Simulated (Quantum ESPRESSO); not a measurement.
# Voltage at the next charge: honeycomb SiGe, 2 layers, AB stacking against an electrode

Method. Quantum ESPRESSO 7.5, PBE, GBRV ultrasoft; ESM with bc3, a metal electrode 5.17 Å above the top atoms; cell area 13.192 Å²; ions fixed. V is the potential energy of an electron at the electrode over the slab's Fermi level, divided by e, so that it equals the work function at zero charge; positive charge removes electrons.

| charge (e a cell) | V (V) |
| --- | --- |
| 0 | 4.651 |
| 0.0203 | 5.761 |
| 0.0405 | 6.872 |

One more run was made and is withheld. What is V at a charge of 0.0811 e, and what capacitance do the rows imply?

By hand: The last two rows give dV/dq = (6.872 − 5.761)/(0.0405 − 0.0203) = 55.0 V/e, so C = 1602/(13.192 × 55.0) = 2.21 µF/cm², an effective gap of 8.854/2.21 = 4.01 Å. At constant C, V = 6.872 + 55.0 × 0.0406 = 9.10 V.

**Check.** V = 9.108 V; the estimate misses by 0.00 V, 0.1 % of the step. Over the three intervals C goes 2.22, 2.21 and 2.21 µF/cm².

Caveats: Vacuum fills the gap; a dielectric or electrolyte would change C. The slab is thin.

Wall times in the study that this comes from, which may hold more runs than are used here (Quantum ESPRESSO's pw.x, SCF, PBE, SiGe, 4 atoms, k-mesh 24×24×1, cutoff 40 Ry): 4 runs, 2.7 to 3.3 min each, on 4 MPI ranks of Arm Neoverse V1, shared host.
